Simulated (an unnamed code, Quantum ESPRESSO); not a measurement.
# honeycomb ZnS, 1 layer: response to a perpendicular field, part 3 of 5

How does honeycomb ZnS, 1 layer respond to a gate-like field without added charge?

Quantum ESPRESSO 7.5; plane-wave DFT, RPBE, GBRV ultrasoft pseudopotentials made under PBE; geometry and cross-check by the unnamed code with PAW datasets.

So far. Step 3 (SCF with pw.x: no field): The run needed 9 iterations to bring the estimated error under 1e-09 Ry. Step 4 (Potential by pp.x): The vacuum is flat to 0.1 meV/Å, so its level is well defined. Inside the slab the curve depends on the local part of the pseudopotentials; only the vacuum level has a meaning of its own.

## (5) Band structure: no field

The density is frozen and the levels are solved along a path.

Contents of f0.bands.in:

```
&control
  prefix = 'f0.bands'
  outdir = './out'
  pseudo_dir = './pseudo'
  calculation = 'bands'
  tefield = .true.
  dipfield = .true.
/
&system
  ibrav = 0
  nat = 2
  ntyp = 2
  ecutwfc = 40
  ecutrho = 200
  input_dft = 'rpbe'
  occupations = 'smearing'
  smearing = 'fd'
  degauss = 0.004
  edir = 3
  emaxpos = 0.97
  eopreg = 0.04
  eamp = 0.0
  nbnd = 19
/
&electrons
  conv_thr = 1e-07
  mixing_beta = 0.4
  electron_maxstep = 120
  mixing_mode = 'local-TF'
/
ATOMIC_SPECIES
  S   32.0600  s_pbe_v1.4.uspp.F.UPF
  Zn  65.3800  zn_pbe_v1.uspp.F.UPF
CELL_PARAMETERS angstrom
  3.88819383050758 -0.00000000000000 0.00000000000000
  -1.94409691525379 3.36727463205749 -0.00000000000000
  0.00000000000000 0.00000000000000 17.00000000000000
ATOMIC_POSITIONS crystal
  S   0.666666666667 0.333333333333 0.500000043107
  Zn  0.333333333333 0.666666666667 0.499999956893
K_POINTS crystal_b
4
  0.0000000000 0.0000000000 0.0000000000 14
  0.5000000000 0.0000000000 0.0000000000 14
  0.3333333333 0.3333333333 0.0000000000 14
  0.0000000000 0.0000000000 0.0000000000 1
```

The run is started by

```console
$ cp -r out/f0.save out/f0.bands.save
$ cp out/f0.xml out/f0.bands.xml
$ OMP_NUM_THREADS=1 mpirun -n 4 pw.x -nk 4 -in f0.bands.in > f0.bands.out
```

The log of the run:

```text
[banner, memory and clock lines left out]
Program PWSCF v.7.5 starts

          URL

     Presently no symmetry can be used with electric field

     IMPORTANT: XC functional enforced from input :
     Exchange-correlation= RPBE
                           (   1   4  44   4   0   0   0)
     Any further DFT definition will be discarded
     Please, verify this is what you really want

     Atomic positions and unit cell read from directory:
     ./out/f0.bands.save/

     G-vector sticks info

     bravais-lattice index     =            0
     lattice parameter (alat)  =       7.3476  a.u.
     unit-cell volume          =    1502.0070 (a.u.)^3
     number of atoms/cell      =            2
     number of atomic types    =            2
     number of electrons       =        26.00
     number of Kohn-Sham states=           19
     kinetic-energy cutoff     =      40.0000  Ry
     charge density cutoff     =     200.0000  Ry
     Exchange-correlation= RPBE
                           (   1   4  44   4   0   0   0)

     celldm(1)=   7.347621  celldm(2)=   0.000000  celldm(3)=   0.000000
     celldm(4)=   0.000000  celldm(5)=   0.000000  celldm(6)=   0.000000

     crystal axes: (cart. coord. in units of alat)
               a(1) = (   1.000000  -0.000000   0.000000 )
               a(2) = (  -0.500000   0.866025  -0.000000 )
               a(3) = (   0.000000   0.000000   4.372210 )

     reciprocal axes: (cart. coord. in units 2 pi/alat)
               b(1) = (  1.000000  0.577350 -0.000000 )
               b(2) = (  0.000000  1.154701 -0.000000 )
               b(3) = (  0.000000  0.000000  0.228717 )

     PseudoPot. # 1 for S  read from file:
     ./pseudo/s_pbe_v1.4.uspp.F.UPF
     Pseudo is Ultrasoft + core correction, Zval =  6.0
     Generated by new atomic code, or converted to UPF format
     Using radial grid of  907 points,  6 beta functions with:
                l(1) =   0
                l(2) =   0
                l(3) =   1
                l(4) =   1
                l(5) =   2
                l(6) =   2
     Q(r) pseudized with  8 coefficients,  rinner =    1.300   1.300   1.300
                                                       1.300   1.300

     PseudoPot. # 2 for Zn read from file:
     ./pseudo/zn_pbe_v1.uspp.F.UPF
     Pseudo is Ultrasoft, Zval = 20.0
     Generated by new atomic code, or converted to UPF format
     Using radial grid of  943 points,  6 beta functions with:
                l(1) =   0
                l(2) =   0
                l(3) =   1
                l(4) =   1
                l(5) =   2
                l(6) =   2
     Q(r) pseudized with  8 coefficients,  rinner =    1.100   1.100   1.100
                                                       1.100   1.100

     atomic species   valence    mass     pseudopotential
     S                 6.00    32.06000     S ( 1.00)
     Zn               20.00    65.38000     Zn( 1.00)

     No symmetry found

   Cartesian axes

     site n.     atom                  positions (alat units)
         1        S      tau(   1) = (   0.5000000   0.2886751   2.1861052  )
         2        Zn     tau(   2) = (  -0.0000000   0.5773503   2.1861048  )

     number of k points=    43  Fermi-Dirac smearing, width (Ry)=  0.0040
                       cart. coord. in units 2pi/alat
        k(    1) = (   0.0000000   0.0000000   0.0000000), wk =   0.0465116
        k(    2) = (   0.0357143   0.0206197   0.0000000), wk =   0.0465116
        k(    3) = (   0.0714286   0.0412393   0.0000000), wk =   0.0465116
        k(    4) = (   0.1071429   0.0618590   0.0000000), wk =   0.0465116
        k(    5) = (   0.1428571   0.0824786   0.0000000), wk =   0.0465116
        k(    6) = (   0.1785714   0.1030983   0.0000000), wk =   0.0465116
        k(    7) = (   0.2142857   0.1237179   0.0000000), wk =   0.0465116
        k(    8) = (   0.2500000   0.1443376   0.0000000), wk =   0.0465116
        k(    9) = (   0.2857143   0.1649572   0.0000000), wk =   0.0465116
        k(   10) = (   0.3214286   0.1855769   0.0000000), wk =   0.0465116
        k(   11) = (   0.3571429   0.2061965   0.0000000), wk =   0.0465116
        k(   12) = (   0.3928571   0.2268162   0.0000000), wk =   0.0465116
        k(   13) = (   0.4285714   0.2474358   0.0000000), wk =   0.0465116
        k(   14) = (   0.4642857   0.2680555   0.0000000), wk =   0.0465116
        k(   15) = (   0.5000000   0.2886751   0.0000000), wk =   0.0465116
        k(   16) = (   0.4880952   0.3092948   0.0000000), wk =   0.0465116
        k(   17) = (   0.4761905   0.3299144   0.0000000), wk =   0.0465116
        k(   18) = (   0.4642857   0.3505341   0.0000000), wk =   0.0465116
        k(   19) = (   0.4523810   0.3711537   0.0000000), wk =   0.0465116
        k(   20) = (   0.4404762   0.3917734   0.0000000), wk =   0.0465116
        k(   21) = (   0.4285714   0.4123930   0.0000000), wk =   0.0465116
        k(   22) = (   0.4166667   0.4330127   0.0000000), wk =   0.0465116
        k(   23) = (   0.4047619   0.4536324   0.0000000), wk =   0.0465116
        k(   24) = (   0.3928571   0.4742520   0.0000000), wk =   0.0465116
        k(   25) = (   0.3809524   0.4948717   0.0000000), wk =   0.0465116
        k(   26) = (   0.3690476   0.5154913   0.0000000), wk =   0.0465116
        k(   27) = (   0.3571429   0.5361110   0.0000000), wk =   0.0465116
        k(   28) = (   0.3452381   0.5567306   0.0000000), wk =   0.0465116
        k(   29) = (   0.3333333   0.5773503   0.0000000), wk =   0.0465116
        k(   30) = (   0.3095238   0.5361110   0.0000000), wk =   0.0465116
        k(   31) = (   0.2857143   0.4948717   0.0000000), wk =   0.0465116
        k(   32) = (   0.2619048   0.4536324   0.0000000), wk =   0.0465116
        k(   33) = (   0.2380952   0.4123930   0.0000000), wk =   0.0465116
        k(   34) = (   0.2142857   0.3711537   0.0000000), wk =   0.0465116
        k(   35) = (   0.1904762   0.3299144   0.0000000), wk =   0.0465116
        k(   36) = (   0.1666667   0.2886751   0.0000000), wk =   0.0465116
        k(   37) = (   0.1428571   0.2474358   0.0000000), wk =   0.0465116
        k(   38) = (   0.1190476   0.2061965   0.0000000), wk =   0.0465116
        k(   39) = (   0.0952381   0.1649572   0.0000000), wk =   0.0465116
        k(   40) = (   0.0714286   0.1237179   0.0000000), wk =   0.0465116
        k(   41) = (   0.0476190   0.0824786   0.0000000), wk =   0.0465116
        k(   42) = (   0.0238095   0.0412393   0.0000000), wk =   0.0465116
        k(   43) = (   0.0000000   0.0000000   0.0000000), wk =   0.0465116

     Dense  grid:    71929 G-vectors     FFT dimensions: (  36,  36, 150)

[...]
-9.3371  -9.1733  -7.4824  -5.1009  -4.2076   0.5458   1.3172   3.2080
     4.0815   4.1613   5.2654

          k = 0.4286 0.2474 0.0000 (  6406 PWs)   bands (ev):

  -128.4385 -82.6614 -82.5818 -82.5817 -15.1770  -9.7313  -9.6145  -9.4624
    -9.3382  -9.1691  -7.6940  -5.1794  -4.1141   0.5219   1.1862   3.5617
     4.3783   4.5401   5.1136

          k = 0.4643 0.2681 0.0000 (  6420 PWs)   bands (ev):

  -128.4385 -82.6614 -82.5818 -82.5817 -15.1480  -9.7002  -9.5994  -9.4673
    -9.3389  -9.1658  -7.8300  -5.2278  -4.0537   0.5050   1.1005   3.9444
     4.6650   4.7488   4.9576

          k = 0.5000 0.2887 0.0000 (  6428 PWs)   bands (ev):

  -128.4385 -82.6614 -82.5818 -82.5817 -15.1381  -9.6885  -9.5943  -9.4689
    -9.3391  -9.1646  -7.8771  -5.2442  -4.0329   0.4990   1.0706   4.3353
     4.3598   4.8163   5.3644

          k = 0.4881 0.3093 0.0000 (  6424 PWs)   bands (ev):

  -128.4385 -82.6614 -82.5818 -82.5817 -15.1371  -9.6907  -9.5915  -9.4688
    -9.3394  -9.1627  -7.8754  -5.2636  -4.0310   0.5275   1.0729   4.3381
     4.3655   4.8142   5.3685

          k = 0.4762 0.3299 0.0000 (  6412 PWs)   bands (ev):

  -128.4385 -82.6614 -82.5818 -82.5817 -15.1342  -9.6963  -9.5842  -9.4685
    -9.3404  -9.1571  -7.8701  -5.3204  -4.0253   0.6114   1.0794   4.3464
     4.3826   4.8064   5.3806

          k = 0.4643 0.3505 0.0000 (  6406 PWs)   bands (ev):

  -128.4385 -82.6614 -82.5818 -82.5817 -15.1295  -9.7034  -9.5744  -9.4679
    -9.3419  -9.1477  -7.8613  -5.4103  -4.0161   0.7460   1.0900   4.3598
     4.4111   4.7893   5.4006

          k = 0.4524 0.3712 0.0000 (  6398 PWs)   bands (ev):

  -128.4385 -82.6614 -82.5818 -82.5817 -15.1232  -9.7105  -9.5639  -9.4672
    -9.3440  -9.1348  -7.8489  -5.5275  -4.0037   0.9245   1.1042   4.3779
     4.4510   4.7567   5.4281

          k = 0.4405 0.3918 0.0000 (  6408 PWs)   bands (ev):

  -128.4385 -82.6614 -82.5818 -82.5817 -15.1154  -9.7165  -9.5541  -9.4664
    -9.3465  -9.1186  -7.8329  -5.6651  -3.9884   1.1213   1.1385   4.4002
     4.5025   4.7016   5.4629

          k = 0.4286 0.4124 0.0000 (  6402 PWs)   bands (ev):

  -128.4385 -82.6614 -82.5818 -82.5817 -15.1066  -9.7209  -9.5456  -9.4654
    -9.3493  -9.0996  -7.8134  -5.8159  -3.9708   1.1403   1.3788   4.4261
     4.5654   4.6204   5.5046

          k = 0.4167 0.4330 0.0000 (  6396 PWs)   bands (ev):

  -128.4385 -82.6614 -82.5818 -82.5817 -15.0970  -9.7234  -9.5389  -9.4645
    -9.3522  -9.0785  -7.7906  -5.9732  -3.9516   1.1603   1.6350   4.4559
     4.5165   4.6398   5.5531

          k = 0.4048 0.4536 0.0000 (  6380 PWs)   bands (ev):

  -128.4385 -82.6614 -82.5818 -82.5817 -15.0870  -9.7239  -9.5342  -9.4635
    -9.3552  -9.0562  -7.7651  -6.1302  -3.9316   1.1800   1.8957   4.3998
     4.4908   4.7254   5.6089

          k = 0.3929 0.4743 0.0000 (  6370 PWs)   bands (ev):

  -128.4385 -82.6614 -82.5818 -82.5817 -15.0771  -9.7226  -9.5312  -9.4627
    -9.3580  -9.0337  -7.7380  -6.2805  -3.9116   1.1981   2.1475   4.2824
     4.5343   4.8211   5.6729

          k = 0.3810 0.4949 0.0000 (  6386 PWs)   bands (ev):

  -128.4385 -82.6614 -82.5818 -82.5817 -15.0679  -9.7199  -9.5298  -9.4620
    -9.3606  -9.0124  -7.7110  -6.4173  -3.8927   1.2133   2.3752   4.1747
     4.5917   4.9244   5.7466

          k = 0.3690 0.5155 0.0000 (  6388 PWs)   bands (ev):

  -128.4385 -82.6614 -82.5818 -82.5817 -15.0597  -9.7163  -9.5296  -9.4615
    -9.3627  -8.9935  -7.6867  -6.5338  -3.8760   1.2248   2.5629   4.0846
     4.6694   5.0278   5.8291

          k = 0.3571 0.5361 0.0000 (  6392 PWs)   bands (ev):

  -128.4385 -82.6614 -82.5818 -82.5817 -15.0533  -9.7126  -9.5300  -9.4612
    -9.3643  -8.9784  -7.6680  -6.6228  -3.8626   1.2321   2.6979   4.0176
     4.7707   5.1125   5.9057

          k = 0.3452 0.5567 0.0000 (  6378 PWs)   bands (ev):

  -128.4385 -82.6614 -82.5818 -82.5817 -15.0490  -9.7096  -9.5306  -9.4611
    -9.3652  -8.9685  -7.6573  -6.6781  -3.8537   1.2355   2.7753   3.9767
     4.8890   5.1404   5.9319

          k = 0.3333 0.5774 0.0000 (  6372 PWs)   bands (ev):

  -128.4385 -82.6614 -82.5818 -82.5817 -15.0475  -9.7084  -9.5309  -9.4611
    -9.3655  -8.9649  -7.6545  -6.6965  -3.8505   1.2363   2.7990   3.9631
     4.9759   5.1062   5.9336

          k = 0.3095 0.5361 0.0000 (  6374 PWs)   bands (ev):

  -128.4385 -82.6614 -82.5818 -82.5817 -15.0545  -9.7146  -9.5299  -9.4609
    -9.3643  -8.9799  -7.6537  -6.6306  -3.8653   1.2380   2.7257   4.0137
     4.6509   5.2454   5.7331

          k = 0.2857 0.4949 0.0000 (  6381 PWs)   bands (ev):

  -128.4385 -82.6614 -82.5818 -82.5817 -15.0773  -9.7339  -9.5305  -9.4598
    -9.3612  -9.0214  -7.6167  -6.4626  -3.9135   1.2570   2.5536   4.1435
     4.1980   5.0192   5.4085

          k = 0.2619 0.4536 0.0000 (  6433 PWs)   bands (ev):

  -128.4385 -82.6614 -82.5818 -82.5817 -15.1175  -9.7641  -9.5412  -9.4566
    -9.3568  -9.0745  -7.5119  -6.2307  -3.9974   1.3103   2.3287   3.7649
     4.2713   4.5709   5.0336

          k = 0.2381 0.4124 0.0000 (  6425 PWs)   bands (ev):

  -128.4385 -82.6614 -82.5818 -82.5817 -15.1747  -9.8002  -9.5690  -9.4506
    -9.3517  -9.1210  -7.3336  -5.9586  -4.1145   1.4048   2.0702   3.3807
     4.1300   4.1911   4.6081

          k = 0.2143 0.3712 0.0000 (  6421 PWs)   bands (ev):

  -128.4385 -82.6614 -82.5818 -82.5817 -15.2467  -9.8372  -9.6133  -9.4414
    -9.3464  -9.1528  -7.0867  -5.6617  -4.2579   1.5348   1.7849   3.0545
     3.7327   3.9255   4.2067

          k = 0.1905 0.3299 0.0000 (  6429 PWs)   bands (ev):

  -128.4385 -82.6614 -82.5817 -82.5817 -15.3297  -9.8709  -9.6670  -9.4290
    -9.3413  -9.1719  -6.7787  -5.3525  -4.4180   1.4762   1.6813   2.7804
     3.3962   3.6576   3.8435

          k = 0.1667 0.2887 0.0000 (  6429 PWs)   bands (ev):

  -128.4385 -82.6614 -82.5817 -82.5817 -15.4189  -9.8985  -9.7229  -9.4139
    -9.3366  -9.1836  -6.4174  -5.0424  -4.5850   1.1486   1.8127   2.5381
     3.1368   3.4514   3.5278

          k = 0.1429 0.2474 0.0000 (  6429 PWs)   bands (ev):

  -128.4385 -82.6614 -82.5817 -82.5817 -15.5089  -9.9187  -9.7763  -9.3967
    -9.3325  -9.1916  -6.0110  -4.7492  -4.7429   0.8057   1.8919   2.3077
     2.9544   3.2770   3.3315

          k = 0.1190 0.2062 0.0000 (  6447 PWs)   bands (ev):

  -128.4385 -82.6614 -82.5817 -82.5817 -15.5945  -9.9320  -9.8246  -9.3786
    -9.3291  -9.1980  -5.5695  -4.9023  -4.4659   0.4481   1.9000   2.0877
     2.8044   3.1308   3.2911

          k = 0.0952 0.1650 0.0000 (  6439 PWs)   bands (ev):

  -128.4385 -82.6614 -82.5817 -82.5817 -15.6712  -9.9396  -9.8661  -9.3608
    -9.3263  -9.2033  -5.1064  -5.0372  -4.2224   0.0750   1.8545   1.8893
     2.6475   3.1085   3.2897

          k = 0.0714 0.1237 0.0000 (  6441 PWs)   bands (ev):

  -128.4385 -82.6614 -82.5817 -82.5817 -15.7349  -9.9431  -9.8995  -9.3449
    -9.3241  -9.2077  -5.1481  -4.6422  -4.0227  -0.3078   1.7235   1.7888
     2.5038   3.1657   3.2893

          k = 0.0476 0.0825 0.0000 (  6447 PWs)   bands (ev):

  -128.4385 -82.6614 -82.5817 -82.5817 -15.7826  -9.9441  -9.9241  -9.3323
    -9.3226  -9.2111  -5.2307  -4.2126  -3.8746  -0.6761   1.5989   1.7285
     2.3929   3.2534   3.2801

          k = 0.0238 0.0412 0.0000 (  6453 PWs)   bands (ev):

  -128.4385 -82.6614 -82.5817 -82.5817 -15.8121  -9.9442  -9.9391  -9.3242
    -9.3217  -9.2133  -5.2815  -3.8830  -3.7836  -0.9689   1.5216   1.6880
     2.3236   3.2692   3.3299

          k = 0.0000 0.0000 0.0000 (  6467 PWs)   bands (ev):

  -128.4385 -82.6614 -82.5817 -82.5817 -15.8221  -9.9441  -9.9441  -9.3214
    -9.3214  -9.2140  -5.2987  -3.7530  -3.7530  -1.0868   1.4953   1.6738
     2.3000   3.2646   3.3601

     XML data file, pseudopotentials, collected wavefunctions

Note: The following floating-point exceptions are signalling: IEEE_UNDERFLOW_FLAG
Note: The following floating-point exceptions are signalling: IEEE_UNDERFLOW_FLAG
Note: The following floating-point exceptions are signalling: IEEE_UNDERFLOW_FLAG
Note: The following floating-point exceptions are signalling: IEEE_UNDERFLOW_FLAG
[key lines of the parts left out:]
Dipole field         -0.0000 Ry au,
```

Band numbers count within the set of bands kept for display. The electronic bands at the labelled points (eV, zero at the highest filled level of the SCF mesh; v1 is the highest filled band, c1 the lowest empty one):

| point | v4 | v3 | v2 | v1 | c1 | c2 | c3 | c4 |
| --- | --- | --- | --- | --- | --- | --- | --- | --- |
| Γ | -5.46 | -1.55 | 0.00 | 0.00 | 2.67 | 5.25 | 5.43 | 6.05 |
| halfway | -5.44 | -2.38 | -0.99 | -0.81 | 4.24 | 5.63 | 5.95 | 6.74 |
| M | -5.41 | -4.12 | -1.49 | -0.28 | 4.25 | 4.82 | 8.09 | 8.11 |
| halfway | -5.33 | -4.04 | -2.22 | -0.20 | 4.91 | 5.39 | 8.21 | 8.27 |
| K | -5.21 | -3.90 | -2.94 | -0.10 | 4.99 | 6.55 | 7.72 | 8.73 |
| halfway | -5.43 | -2.66 | -1.29 | -0.83 | 4.90 | 5.57 | 6.29 | 6.89 |
| Γ | -5.46 | -1.55 | 0.00 | 0.00 | 2.67 | 5.25 | 5.43 | 6.05 |

Along this path the valence top lies at Γ and the conduction bottom at Γ.

## (6) SCF with pw.x: field 0.1 V/Å

eamp is the field in Hartree atomic units (1 a.u. = 51.42 V/Å). With dipfield on, it is the field in the vacuum beside an isolated sheet. The run starts from the density of the one before.

Contents of f1.in:

```
&control
  prefix = 'f1'
  outdir = './out'
  pseudo_dir = './pseudo'
  calculation = 'scf'
  tprnfor = .true.
  tefield = .true.
  dipfield = .true.
/
&system
  ibrav = 0
  nat = 2
  ntyp = 2
  ecutwfc = 40
  ecutrho = 200
  input_dft = 'rpbe'
  occupations = 'smearing'
  smearing = 'fd'
  degauss = 0.004
  edir = 3
  emaxpos = 0.97
  eopreg = 0.04
  eamp = 0.00194469
/
&electrons
  conv_thr = 1e-09
  mixing_beta = 0.4
  electron_maxstep = 120
  mixing_mode = 'plain'
  startingpot = 'file'
/
ATOMIC_SPECIES
  S   32.0600  s_pbe_v1.4.uspp.F.UPF
  Zn  65.3800  zn_pbe_v1.uspp.F.UPF
CELL_PARAMETERS angstrom
  3.88819383050758 -0.00000000000000 0.00000000000000
  -1.94409691525379 3.36727463205749 -0.00000000000000
  0.00000000000000 0.00000000000000 17.00000000000000
ATOMIC_POSITIONS crystal
  S   0.666666666667 0.333333333333 0.500000043107
  Zn  0.333333333333 0.666666666667 0.499999956893
K_POINTS automatic
  12 12 1 0 0 0
```

The run is started by

```console
$ cp -r out/f0.save out/f1.save
$ OMP_NUM_THREADS=1 mpirun -n 4 pw.x -nk 4 -in f1.in > f1.out
```

The log of the run:

```text
[banner, memory and clock lines left out]
Program PWSCF v.7.5 starts
[...]
number of electrons       =        26.00
     number of Kohn-Sham states=           17
     kinetic-energy cutoff     =      40.0000  Ry
     charge density cutoff     =     200.0000  Ry
[...]
number of k points=    74  Fermi-Dirac smearing, width (Ry)=  0.0040
[...]
Dense  grid:    71929 G-vectors     FFT dimensions: (  36,  36, 150)
[...]
The initial density is read from file :
[...]
negative rho (up, down):  5.504E-04 0.000E+00
[...]
Starting wfcs are   17 randomized atomic wfcs
[...]
negative rho (up, down):  5.496E-04 0.000E+00
[...]
estimated scf accuracy    <       0.00057475 Ry
[...]
negative rho (up, down):  5.497E-04 0.000E+00
[...]
estimated scf accuracy    <       0.00008521 Ry
[...]
negative rho (up, down):  5.500E-04 0.000E+00
[...]
estimated scf accuracy    <       0.00000236 Ry
[...]
negative rho (up, down):  5.500E-04 0.000E+00
[...]
estimated scf accuracy    <       0.00000390 Ry
[...]
negative rho (up, down):  5.500E-04 0.000E+00
[...]
estimated scf accuracy    <       0.00000054 Ry
[...]
negative rho (up, down):  5.501E-04 0.000E+00
[...]
estimated scf accuracy    <       0.00000009 Ry
[...]
negative rho (up, down):  5.501E-04 0.000E+00
[...]
estimated scf accuracy    <       0.00000002 Ry
[...]
negative rho (up, down):  5.501E-04 0.000E+00
[...]
estimated scf accuracy    <          2.1E-09 Ry
[...]
negative rho (up, down):  5.501E-04 0.000E+00
[...]
Computed dipole along edir(3) :
        Dipole                0.0351 Ry au,          0.0891 Debye
        Dipole field          0.0003 Ry au,
        E field amplitude [Ha a.u.]:  1.9447E-03
        Potential amp.        0.1019 Ry
        Total length         30.8403 bohr
[...]
the Fermi energy is    -2.3484 ev
!    total energy              =    -485.86905522 Ry
     estimated scf accuracy    <          1.5E-12 Ry
     smearing contrib. (-TS)   =      -0.00000000 Ry
     internal energy E=F+TS    =    -485.86905522 Ry
[...]
one-electron contribution =   -1236.57174575 Ry
     hartree contribution      =     615.49150541 Ry
     xc contribution           =     -50.80019790 Ry
     ewald contribution        =     186.01150910 Ry
     electric field correction =      -0.00012609 Ry
     convergence has been achieved in   9 iterations
     negative rho (up, down):  5.501E-04 0.000E+00
[...]
Total force =     0.001285     Total SCF correction =     0.000011
[...]
```

This step gave:

```
free energy                          : -6610.5853 eV
Fermi energy                         : -2.348 eV
dipole along the normal              : 0.01855 e·Å
valence top, on the run's zero       : -3.739 eV
conduction bottom, on the run's zero : -1.074 eV
```

The dipole goes from -0.0000 to 0.0186 e Å, 0.1855 e Å per V/Å.

## (7) Potential by pp.x

Contents of f1.pot.in:

```
&inputpp
  prefix = 'f1'
  outdir = './out'
  filplot = 'f1.pot.dat'
  plot_num = 11
/
```

The run is started by

```console
$ OMP_NUM_THREADS=1 mpirun -n 4 pp.x -in f1.pot.in > f1.pot.out
```

This step gave:

* slope of the potential above: 0.1000 eV/Å
* upper vacuum line continued to the top atoms, over the valence top: 5.803 eV
* slope of the potential below: 0.09996 eV/Å
* lower vacuum line continued to the bottom atoms, over the valence top: 6.059 eV

The slope in the vacuum is 0.100 eV/Å for an applied 0.10 V/Å, as it should be.

[end of part 3 of 5]

[Logs are printed without paths, hosts, clocks, repeated set-up lines and the standing remarks that a program may print on its own settings, such as how far it seeks lower states.]

[Hosts, paths, dates, database ids (printed as entryN), source tags and the programs' standing remarks are cut or masked in the printed files.]

[Maps of the electrostatic potential energy from the unnamed code leave out the sawtooth potential of an applied field or a dipole correction, so their vacuum need not be flat; planar profiles and work functions include it.]
